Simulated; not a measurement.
# Li2S/CdF2: short-period superlattices, part 4 of 5

Aim: gap, minibands and decay constants of Li2S/CdF2 superlattices of several periods. The crystals are Li2S fluorite(111) and CdF2 fluorite(111), on a common net of side 3.882 Å (-3.9 % and +0.0 % against typed lattice constants near PBE's). Layer spacings come from each crystal relaxed along the normal on that net, and the joins take bond lengths estimated from both crystals. The stacks are then relaxed. The first steps treat the bulk crystals alone. PBEsol has lattice constants of its own, so the true strain differs.

PBEsol DFT, plane waves, PAW files (the session's first sound run).

So far, gap on the k-mesh (eV): step 3 (band edges, strain -0.0385, crystal Li2S fluorite(111)) 3.09; step 5 (band edges, strain 0, crystal CdF2 fluorite(111)) 2.91; step 7 (band edges of the superlattice, atomic layers of each crystal 3×6, k-mesh 8×8×4) 0.354; step 8 (minibands and complex bands along the stacking, atomic layers of each crystal …) 0.354.

## Step 9: Relaxing the interfaces, stack Li2S 6 / CdF2 6, atomic layers of each crystal 6×6

This step: PBEsol DFT, plane waves, PAW files.

System of this step: Li2S (6) / CdF2 (6). The cell holds 12 atoms: 4 Li, 2 S, 4 F and 2 Cd. Its edges and angles: a = 3.882 Å, b = 3.882 Å, c = 12.870 Å, α = 98.7°, β = 81.3°, γ = 120.0°. Regions: 0: Li2S, 6 atoms (4 Li and 2 S); 1: CdF2, 6 atoms (4 F and 2 Cd). The structure's axis is c.

The stack is relaxed at a fixed cell, since the spacings at the joins were only estimated. The total length stays as laid.

Input file input.yaml:

```yaml
crystal:
  lattice:
    - [3.882, 0.0, 0.0]
    - [-1.941, 3.3619106175, 0.0]
    - [1.941, -1.1206368725, 12.6732750541]
  atoms:
    - { symbol: Li, position: [0.0, 0.0, 0.0] }
    - { symbol: S, position: [0.3111089309, 0.6888910691, 0.0666732073] }
    - { symbol: Li, position: [0.6222178618, 0.3777821382, 0.1333464145] }
    - { symbol: Li, position: [0.2463211372, 0.7536788628, 0.2610365884] }
    - { symbol: S, position: [0.5574300681, 0.4425699319, 0.3277097957] }
    - { symbol: Li, position: [-0.131461001, 0.131461001, 0.3943830029] }
    - { symbol: F, position: [0.4936094344, 0.5063905656, 0.5191716968] }
    - { symbol: Cd, position: [-0.1925756524, 0.1925756524, 0.5777269572] }
    - { symbol: F, position: [0.1212392608, 0.8787607392, 0.6362822176] }
    - { symbol: F, position: [-0.2527078891, 0.2527078891, 0.7581236674] }
    - { symbol: Cd, position: [0.0611070241, 0.9388929759, 0.8166789278] }
    - { symbol: F, position: [0.3749219373, 0.6250780627, 0.8752341881] }
kpoints:
  mp_grid: { grid: [8, 8, 2] }
scf:
  occupations: { method: fixed }
  max_iter: 120
hamiltonian:
  xc: pbesol
output:
  eigenvalues: false
  forces: true
relax:
  f_tol: 0.02
  max_steps: 40
```

The run is started by

```bash
> dft run input.yaml --threads 4 --pin off --max-ram 10240MiB --backend cpu --events-out ev --progress --plain --runs-dir out
```

Numbers of over 12 decimals in the logs are rounded to 6 here.

Output:

```text
Warning: the atoms were moved onto the symmetric positions of the space group found under crystal.symmetry.tolerance 1.0e-5 (fractional; no operation is sought that the atoms, as they stand in a round, miss by more than twice it, and no atom is moved by as much as it), and the run uses the moved positions. Before a round's move an operation carried an atom to 1.45e-4 Å from where it should land, the largest such dist [...]
Warning: crystal.symmetry: narrowed to the stabiliser of the k-point mesh — unitary ops 12 → 4; excluded 8 operations that carry a point of the 8×8×2 mesh (shift [0, 0, 0]) off the mesh (the run samples exactly the mesh kpoints.mp_grid names, as under crystal.symmetry.detect: false, and its converged state has the mesh's symmetry, not the crystal's; ε∞, the Born charges and the force constants of a linear response (`dielectric:` by the response, `phonons.method: dfpt`) are averaged over those of the crystal's operations that the state keeps within a tolerance, where `mesh_tensors`, `unaveraged_element` or `gamma_mean_max_change_ev_ang2` stands beside them; [rest of the remark cut]
settings of this run that can trade accuracy for cost: output.eigenvalues: false. Do not mix this run's numbers with those of runs without the same settings; the input reference describes each key
Engine: dft, x86_64-unknown-linux-gnu
Pseudopotentials: kind: paw
Pseudopotential: Li, paw, valence charge 3, recommended cutoff 420 eV (normal), Li.paw
Pseudopotential: S, paw, valence charge 6, recommended cutoff 420 eV (normal), S.paw
Pseudopotential: F, paw, valence charge 7, recommended cutoff 420 eV (normal), F.paw
Pseudopotential: Cd, paw, valence charge 20, recommended cutoff 420 eV (normal), Cd.paw
Functional definition: PBEsol
  exchange = pbesol_x
  correlation = pbesol_c
Crystal: 12 atoms, lattice volume = 165.398 Å³
Basis set: ecut = 420 eV, 3289 PW (Γ), exchange–correlation on 54×54×180 points (8 copies of the dense FFT grid, shifted against one another)
Bands: 58, of which v1, the nominal top of the filled ones, is band 46 counted from 1 (45 counted from 0)
Symmetry: 4 space group operations
k-points: 42 of 128
Non-local potential: Li, projectors of the file, l = 0: 3, l = 1: 2, l = 2: 1
Non-local potential: S, projectors of the file, l = 0: 2, l = 1: 2, l = 2: 2
Non-local potential: F, projectors of the file, l = 0: 2, l = 1: 2, l = 2: 1
Non-local potential: Cd, projectors of the file, l = 0: 3, l = 1: 2, l = 2: 2, l = 3: 1
PAW form: soft (Blöchl's): semilocal exchange-correlation on the pseudo side does not see the compensation charge
PAW frozen core: S, regenerated for the run's functional, and the local potential with it (the file was generated under x = pbe(κ = 0.804, μ = 0.219515), c = pbe(β = 0.066725))
[...]
Initial wavefunctions: pseudopotential atomic-orbital guess
Functional: x = pbesol(κ = 0.804, μ = 0.123457), c = pbesol(β = 0.046)
SCF iter   1: F=—  HF=-22157.961475 eV  |F-HF|=—  |Δ(HF+E_count)|=         —  Δρ=1.62e-2  dr2=5.20e-1  ethr=1.77e-3  ⟨swp⟩=5.0  Hψ=7568  notcnv=0  defer=419
preconditioner: auto → Resta (q_TF=auto, 2.474 Å⁻¹)  ε∞=4.1  [insulator: Δε(μ)=0.024 eV  Ē_g=13.522 eV  n_scr=44 (ndim 8)  ℏωp=23.8 eV  f_vac=0.063  ε∞_Penn≈4.1]
SCF iter   2: F=—  HF=-22157.848183 eV  |F-HF|=—  |Δ(HF+E_count)|=   1.13e-1  Δρ=5.35e-3  dr2=3.64e-2  ethr=5.65e-4  ⟨swp⟩=2.1  Hψ=3880  notcnv=0  defer=420
SCF iter   3: F=—  HF=-22157.840591 eV  |F-HF|=—  |Δ(HF+E_count)|=   7.59e-3  Δρ=1.79e-3  dr2=1.06e-2  ethr=3.96e-5  ⟨swp⟩=2.0  Hψ=3114  notcnv=0  defer=420
SCF iter   4: F=—  HF=-22157.838659 eV  |F-HF|=—  |Δ(HF+E_count)|=   1.93e-3  Δρ=1.15e-3  dr2=2.81e-3  ethr=1.16e-5  ⟨swp⟩=2.8  Hψ=3364  notcnv=0  defer=420
SCF iter   5: F=—  HF=-22157.838100 eV  |F-HF|=—  |Δ(HF+E_count)|=   5.59e-4  Δρ=4.47e-4  dr2=3.46e-4  ethr=3.05e-6  ⟨swp⟩=2.0  Hψ=3055  notcnv=0  defer=420
SCF iter   6: F=—  HF=-22157.838113 eV  |F-HF|=—  |Δ(HF+E_count)|=   1.29e-5  Δρ=3.80e-4  dr2=1.76e-4  ethr=3.76e-7  ⟨swp⟩=2.1  Hψ=3607  notcnv=0  defer=420
SCF iter   7: F=—  HF=-22157.838086 eV  |F-HF|=—  |Δ(HF+E_count)|=   2.72e-5  Δρ=2.31e-4  dr2=6.77e-5  ethr=1.91e-7  ⟨swp⟩=1.3  Hψ=2189  notcnv=0  defer=420
SCF iter   8: F=—  HF=-22157.838194 eV  |F-HF|=—  |Δ(HF+E_count)|=   1.08e-4  Δρ=4.88e-4  dr2=2.94e-4  ethr=7.36e-8  ⟨swp⟩=2.0  Hψ=3433  notcnv=0  defer=420  recentre
SCF iter   9: F=—  HF=-22157.838121 eV  |F-HF|=—  |Δ(HF+E_count)|=   7.28e-5  Δρ=3.16e-4  dr2=1.27e-4  ethr=7.36e-8  ⟨swp⟩=2.0  Hψ=3432  notcnv=0  defer=420
SCF iter  10: F=—  HF=-22157.838089 eV  |F-HF|=—  |Δ(HF+E_count)|=   3.17e-5  Δρ=2.03e-4  dr2=5.33e-5  ethr=7.36e-8  ⟨swp⟩=2.0  Hψ=3379  notcnv=0  defer=420
[...]
SCF iter 114: F=—  HF=-22157.838087 eV  |F-HF|=—  |Δ(HF+E_count)|=   1.35e-6  Δρ=1.89e-4  dr2=4.66e-5  ethr=4.54e-8  ⟨swp⟩=1.0  Hψ=2173  notcnv=0  defer=420
SCF iter 115: F=—  HF=-22157.838089 eV  |F-HF|=—  |Δ(HF+E_count)|=   2.59e-6  Δρ=2.02e-4  dr2=5.31e-5  ethr=4.54e-8  ⟨swp⟩=1.0  Hψ=2173  notcnv=0  defer=420
SCF iter 116: F=—  HF=-22157.838087 eV  |F-HF|=—  |Δ(HF+E_count)|=   2.58e-6  Δρ=1.89e-4  dr2=4.66e-5  ethr=4.54e-8  ⟨swp⟩=1.0  Hψ=2173  notcnv=0  defer=420
SCF iter 117: F=—  HF=-22157.838089 eV  |F-HF|=—  |Δ(HF+E_count)|=   2.29e-6  Δρ=2.01e-4  dr2=5.24e-5  ethr=4.54e-8  ⟨swp⟩=1.0  Hψ=2173  notcnv=0  defer=420
SCF iter 118: F=—  HF=-22157.838087 eV  |F-HF|=—  |Δ(HF+E_count)|=   2.23e-6  Δρ=1.90e-4  dr2=4.67e-5  ethr=4.54e-8  ⟨swp⟩=1.0  Hψ=4777  notcnv=0
SCF iter 119: F=—  HF=-22157.838087 eV  |F-HF|=—  |Δ(HF+E_count)|=   1.10e-9  Δρ=1.91e-4  dr2=4.74e-5  ethr=4.54e-8  ⟨swp⟩=1.0  Hψ=4777  notcnv=0
SCF iter 120: F=—  HF=-22157.838088 eV  |F-HF|=—  |Δ(HF+E_count)|=   8.03e-7  Δρ=1.93e-4  dr2=4.86e-5  ethr=4.54e-8  ⟨swp⟩=1.0  Hψ=4777  notcnv=0
Error: did not converge after 120 iterations: dr2 = 4.86e-5 (threshold 1.00e-5), under the density mixer `msr1`, which `scf.mixing.algorithm: auto` chose by the deck's other keys (type `scf.mixing.algorithm: msr1` to keep it); at k-index 0, counted from 0 in this SCF's own list of k-points, the highest band that the last eigensolve's fill by count filled, 6.031514 eV, and the lowest that it left empty, 6.031643 eV, l [...]
```

Elapsed: 27 s, on 4 threads of Intel Xeon Platinum 8488C (Sapphire Rapids), shared host; peak memory 0.75 GiB.

Residual by cycle:

cycle, log10 residual and a bar from the least value:
```
        1       -0.3 ##############################
       12       -4.3 
       23       -4.3 
       33       -4.3 
       44       -4.3 
       55       -4.3 
       66       -4.3 
       77       -4.3 
       88       -4.3 
       98       -4.3 
      109       -4.3 
      120       -4.3
```

No converged result was reached; the numbers in the log don't describe the system.

After 120 cycles the residual stands at 4.9e-5, against 5.0e-5 at cycle 61 and a least value of 4.2e-5. The cap of 120 cycles in the input ended the loop.

The program's message: “Error: did not converge after 120 iterations: dr2 = 4.86e-5 (threshold 1.00e-5), under the density mixer `msr1`, which `scf.mixing.algorithm: auto` chose by the deck's other keys (type `scf.mixing.alg …”

## Step 10: Relaxation, stack Li2S 9 / CdF2 9, atomic layers of each crystal 9×9

System of this step: Li2S (9) / CdF2 (9). The cell holds 18 atoms: 6 Li, 3 S, 6 F and 3 Cd. Its edges and angles: a = 3.882 Å, b = 3.882 Å, c = 19.010 Å, α = 90.0°, β = 90.0°, γ = 120.0°. Regions: 0: Li2S, 9 atoms (6 Li and 3 S); 1: CdF2, 9 atoms (6 F and 3 Cd). The structure's axis is c.

The stack is relaxed at a fixed cell, since the spacings at the joins were only estimated. The total length stays as laid.

Input file input.yaml:

```yaml
crystal:
  lattice:
    - [3.882, 0.0, 0.0]
    - [-1.941, 3.3619106175, 0.0]
    - [0.0, 0.0, 19.009767586]
  atoms:
    - { symbol: Li, position: [0.0, 0.0, 0.0] }
    - { symbol: S, position: [0.3333333333, 0.6666666667, 0.0444491439] }
    - { symbol: Li, position: [0.6666666667, 0.3333333333, 0.0888982877] }
    - { symbol: Li, position: [0.3333333333, 0.6666666667, 0.1740257196] }
    - { symbol: S, position: [0.6666666667, 0.3333333333, 0.2184748635] }
    - { symbol: Li, position: [0.0, 0.0, 0.2629240074] }
    - { symbol: Li, position: [0.6666666667, 0.3333333333, 0.3480514392] }
    - { symbol: S, position: [0.0, 0.0, 0.3925005831] }
    - { symbol: Li, position: [0.3333333333, 0.6666666667, 0.436949727] }
    - { symbol: F, position: [0.0, 0.0, 0.5201428241] }
    - { symbol: Cd, position: [0.3333333333, 0.6666666667, 0.5591799621] }
    - { symbol: F, position: [0.6666666667, 0.3333333333, 0.5982171001] }
    - { symbol: F, position: [0.3333333333, 0.6666666667, 0.6794453529] }
    - { symbol: Cd, position: [0.6666666667, 0.3333333333, 0.7184824909] }
    - { symbol: F, position: [0.0, 0.0, 0.7575196289] }
    - { symbol: F, position: [0.6666666667, 0.3333333333, 0.8387478817] }
    - { symbol: Cd, position: [0.0, 0.0, 0.8777850197] }
    - { symbol: F, position: [0.3333333333, 0.6666666667, 0.9168221577] }
kpoints:
  mp_grid: { grid: [8, 8, 2] }
scf:
  occupations: { method: fixed }
  max_iter: 120
hamiltonian:
  xc: pbesol
output:
  eigenvalues: false
  forces: true
relax:
  f_tol: 0.02
  max_steps: 40
```

Output:

```text
[...]
Crystal: 18 atoms, lattice volume = 248.095 Å³
Basis set: ecut = 420 eV, 4947 PW (Γ), exchange–correlation on 54×54×256 points (8 copies of the dense FFT grid, shifted against one another)
Bands: 87, of which v1, the nominal top of the filled ones, is band 69 counted from 1 (68 counted from 0)
Symmetry: 12 space group operations
[...]
k-points: 20 of 128
[...]
- { symbol: F, position: [0, 0, 0.534494] }
    - { symbol: Cd, position: [0.333333, 0.666667, 0.567392] }
    - { symbol: F, position: [0.666667, 0.333333, 0.602051] }
    - { symbol: F, position: [0.333333, 0.666667, 0.683649] }
    - { symbol: Cd, position: [0.666667, 0.333333, 0.718479] }
    - { symbol: F, position: [0, 0, 0.753309] }
    - { symbol: F, position: [0.666667, 0.333333, 0.834906] }
    - { symbol: Cd, position: [0, 0, 0.869566] }
    - { symbol: F, position: [0.333333, 0.666667, 0.902463] }
[...]
[key lines of the parts left out:]
SCF converged after 7 iterations
Free energy (F): -33240.159723 eV
Fermi energy:    5.546030 eV
```

The job ended after 16 s (4 threads; peak memory 1 GiB; 63 s of CPU time).

Relaxation path:

```
step  energy less that of the first step (eV)  largest force component (eV/Å)
   1                                   0.0000                          1.7862
   2                                  -1.2119                          0.8330
   3                                  -1.4899                          0.2325
   4                                  -1.5146                          0.0636
   5                                  -1.5172                          0.0140
```

The run keeps the 12 symmetry operations that it works with, so distortions that break them were not tested.

The atoms that moved most (Å):

```
atom     dx     dy      dz  length
 Li1  0.000  0.000   0.486   0.486
 Li9  0.000  0.000  -0.486   0.486
 F18  0.000  0.000  -0.273   0.273
 F10  0.000  0.000   0.273   0.273
  S2  0.000  0.000   0.221   0.221
  S8  0.000  0.000  -0.221   0.221
Cd17  0.000  0.000  -0.156   0.156
Cd11  0.000  0.000   0.156   0.156
```

The relaxed structure:

```cif
data_structure
_symmetry_space_group_name_H-M 'P 1'
_symmetry_Int_Tables_number 1
_cell_length_a 3.8820
_cell_length_b 3.8820
_cell_length_c 19.0098
_cell_angle_alpha 90.000
_cell_angle_beta 90.000
_cell_angle_gamma 120.000
_cell_volume 248.10
loop_
_atom_site_label
_atom_site_type_symbol
_atom_site_fract_x
_atom_site_fract_y
_atom_site_fract_z
_atom_site_occupancy
Li1 Li 0.00000 0.00000 0.02557 1
S2 S 0.33333 0.66667 0.05610 1
Li3 Li 0.66667 0.33333 0.09671 1
Li4 Li 0.33333 0.66667 0.17910 1
S5 S 0.66667 0.33333 0.21848 1
Li6 Li 0.00000 0.00000 0.25785 1
Li7 Li 0.66667 0.33333 0.34025 1
S8 S 0.00000 0.00000 0.38086 1
Li9 Li 0.33333 0.66667 0.41139 1
F10 F 0.00000 0.00000 0.53449 1
Cd11 Cd 0.33333 0.66667 0.56739 1
F12 F 0.66667 0.33333 0.60205 1
F13 F 0.33333 0.66667 0.68365 1
Cd14 Cd 0.66667 0.33333 0.71848 1
F15 F 0.00000 0.00000 0.75331 1
F16 F 0.66667 0.33333 0.83491 1
Cd17 Cd 0.00000 0.00000 0.86957 1
F18 F 0.33333 0.66667 0.90246 1
```

The largest force component on a free atom ends at 0.014 eV/Å.

## Step 11: Band edges of the superlattice, atomic layers of each crystal 9×9, k-mesh 8×8×2

Another period, with its own band edges.

Input file input.yaml:

```yaml
crystal:
  lattice:
    - [3.882, 0.0, 0.0]
    - [-1.941, 3.3619106175, 0.0]
    - [0.0, 0.0, 19.009767586]
  atoms:
    - { symbol: Li, position: [0.0, 0.0, 0.0255679366] }
    - { symbol: S, position: [0.3333333333, 0.6666666667, 0.056095265] }
    - { symbol: Li, position: [0.6666666667, 0.3333333333, 0.0967063907] }
    - { symbol: Li, position: [0.3333333333, 0.6666666667, 0.1791037133] }
    - { symbol: S, position: [0.6666666667, 0.3333333333, 0.2184786772] }
    - { symbol: Li, position: [0.0, 0.0, 0.2578536411] }
    - { symbol: Li, position: [0.6666666667, 0.3333333333, 0.3402509637] }
    - { symbol: S, position: [0.0, 0.0, 0.3808620894] }
    - { symbol: Li, position: [0.3333333333, 0.6666666667, 0.4113894178] }
    - { symbol: F, position: [0.0, 0.0, 0.5344940144] }
    - { symbol: Cd, position: [0.3333333333, 0.6666666667, 0.5673918311] }
    - { symbol: F, position: [0.6666666667, 0.3333333333, 0.6020514316] }
    - { symbol: F, position: [0.3333333333, 0.6666666667, 0.6836485309] }
    - { symbol: Cd, position: [0.6666666667, 0.3333333333, 0.7184786772] }
    - { symbol: F, position: [0.0, 0.0, 0.7533088235] }
    - { symbol: F, position: [0.6666666667, 0.3333333333, 0.8349059228] }
    - { symbol: Cd, position: [0.0, 0.0, 0.8695655233] }
    - { symbol: F, position: [0.3333333333, 0.6666666667, 0.90246334] }
kpoints:
  mp_grid: { grid: [8, 8, 2] }
  band_path: { path: [VBM, CBM], npoints: 24 }
scf:
  occupations: { method: fixed }
  max_iter: 120
hamiltonian:
  xc: pbesol
output:
  eigenvalues: true
  write_potential: true
  write_density: true
  volumetric_format: npy
```

Output:

```text
[...]
Crystal: 18 atoms, lattice volume = 248.095 Å³
Basis set: ecut = 420 eV, 4947 PW (Γ)
Bands: 87, of which v1, the nominal top of the filled ones, is band 69 counted from 1 (68 counted from 0)
Symmetry: 12 space group operations
[...]
k-points: 20 of 128
[...]
SCF iter   1: F=—  HF=-33240.284276 eV  |F-HF|=—  |Δ(HF+E_count)|=         —  Δρ=1.29e-2  dr2=4.41e-1  ethr=1.77e-3  ⟨swp⟩=5.0  Hψ=5517  notcnv=0  defer=320
[...]
SCF iter  10: F=-33240.159933 eV  HF=-33240.159933 eV  |F-HF|=2.78e-8  |Δ(HF+E_count)|=   2.29e-7  Δρ=2.86e-6  dr2=2.53e-8  ethr=7.25e-11  ⟨swp⟩=11.8  Hψ=7690  notcnv=0
SCF 1 converged in 10 iterations: F = -33240.159933 eV  dr2 = 2.53e-8
[...]
SCF converged after 10 iterations
Free energy (F): -33240.159933 eV
[...]
Internal energy: -33240.159933 eV  (E = F + TS)
E sigma→0 (E₀):  -33240.159933 eV
Fermi energy:    5.546176 eV
[...]
--- Band table (eV; the first three rows and the last of 20) ---
  k-point 0: bands = [... 65 lower, 5.3113, 5.3113, 5.5462, 5.5462, 6.2536, 7.0779, 8.6903, 10.9025, ... 14 higher]
  k-point 1: bands = [... 65 lower, 5.3113, 5.3113, 5.5462, 5.5462, 6.4621, 6.9036, 8.7461, 10.7358, ... 14 higher]
  k-point 2: bands = [... 65 lower, 5.1175, 5.1472, 5.3673, 5.4477, 6.6768, 7.3052, 8.8839, 11.1911, ... 14 higher]
  k-point 19: bands = [... 65 lower, 4.1153, 4.3175, 4.9840, 5.0946, 9.1277, 9.1278, 10.6551, 10.8675, ... 14 higher]
```

It took 20 s on 4 threads; peak memory 1 GiB.

Numbers from this step:

```yaml
free_energy: -33240.1599 eV
gap_on_the_k_mesh: 0.7074 eV
gap_on_path: 0.7074 eV, by band count; negative where bands overlap
edge_places_on_path: 0, 0.1653 1/A along the path
```

Electronic bands along the path, in eV, zero at the Fermi level (highest filled level under fixed occupations); v1 is the highest filled band, c1 the lowest empty one:

```
  point     v4     v3    v2    v1    c1    c2    c3    c4
    VBM  -0.23  -0.23  0.00  0.00  0.92  1.36  3.20  5.19
halfway  -0.23  -0.23  0.00  0.00  0.80  1.46  3.17  5.25
    CBM  -0.23  -0.23  0.00  0.00  0.71  1.53  3.14  5.36
```

The searched edges give 0.707 eV, as on the mesh.

For the gap on the k-mesh, step 7 gave 0.354 eV; this run, with 18 atoms and atomic layers of each crystal 9×9, gives 0.707 eV.

(Continued in part 5 of 5.)

[Logs are printed without paths, hosts, clocks, repeated set-up lines and the standing remarks that a program may print on its own settings, such as how far it seeks lower states.]

[Hosts, paths, dates, database ids (printed as entryN), source tags and the programs' standing remarks are cut or masked in the printed files.]
